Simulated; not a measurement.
Consider InS (GaSe type monolayer).

The cell holds 4 atoms: 2 In and 2 S. Its edges and angles: a = 3.875 Å, b = 3.875 Å, c = 33.600 Å, α = 90.0°, β = 90.0°, γ = 120.0°. Vacuum lies along c.

```xyz
4
Lattice="3.8747 0.0000 0.0000 -1.9373 3.3556 0.0000 0.0000 0.0000 33.6000" Properties=species:S:1:pos:R:3
In    0.0000    2.2371   18.1993
In    0.0000    2.2371   15.4007
S     1.9373    1.1185   19.3935
S     1.9373    1.1185   14.2065
```

The structure was relaxed with PBE-D3(BJ). At the settings of the band run the largest force is still 0.07 eV/Å. The runs that relaxed it are not among those shown.

Gaps computed with an electronic-structure code without a self-energy: PBE 1.85 eV and PBE+SOC 1.85 eV.

**Question.** Estimate the G0W0@PBE gap with 6×6×1 mesh, 350 empty bands, screening to 50 eV, PAW set soft_1 files.

About 3.19 eV: on its mesh the run moves the gap from 1.86 eV by +1.33 eV. Bands and cutoff are finite, so the gap is not at the basis limit. The miss can reach some tenths of an eV and take either sign; the mesh is an error of its own. The mesh in the plane is coarse for a sheet; gap and any exciton binding can still move on denser ones. The many-body steps are scalar-relativistic: spin-orbit coupling is not in them.

Wall times of the underlying runs (InS, 4 atoms, k-mesh 6×6×1, cutoff 420 eV), all on 8 threads of Arm Neoverse V2, shared host:

| run | level | empty bands | screening cutoff | frequencies | wall time |
| --- | --- | --- | --- | --- | --- |
| SCF and bands | PBE | – | – | – | 3.2 s |
| G0W0 | PBE | 350 | 50 eV | contour deformation | 97 s |
| SCF and bands | PBE, spin-orbit | – | – | – | 9.9 s |

[Paths, hosts, dates, memory and timing lines, banners, echoed tables and standing remarks are left out of the program output.]

[Logs are printed without paths, hosts, clocks, repeated set-up lines and the standing remarks that a program may print on its own settings, such as how far it seeks lower states.]

[Runs of the session that timed out or met a known fault of the program may be left out.]

[Cells called generated may have been cut or substituted from an entry of the Crystallography Open Database or the Materials Project.]

[Hosts, paths, dates, database ids (printed as entryN), source tags and the programs' standing remarks are cut or masked in the printed files.]
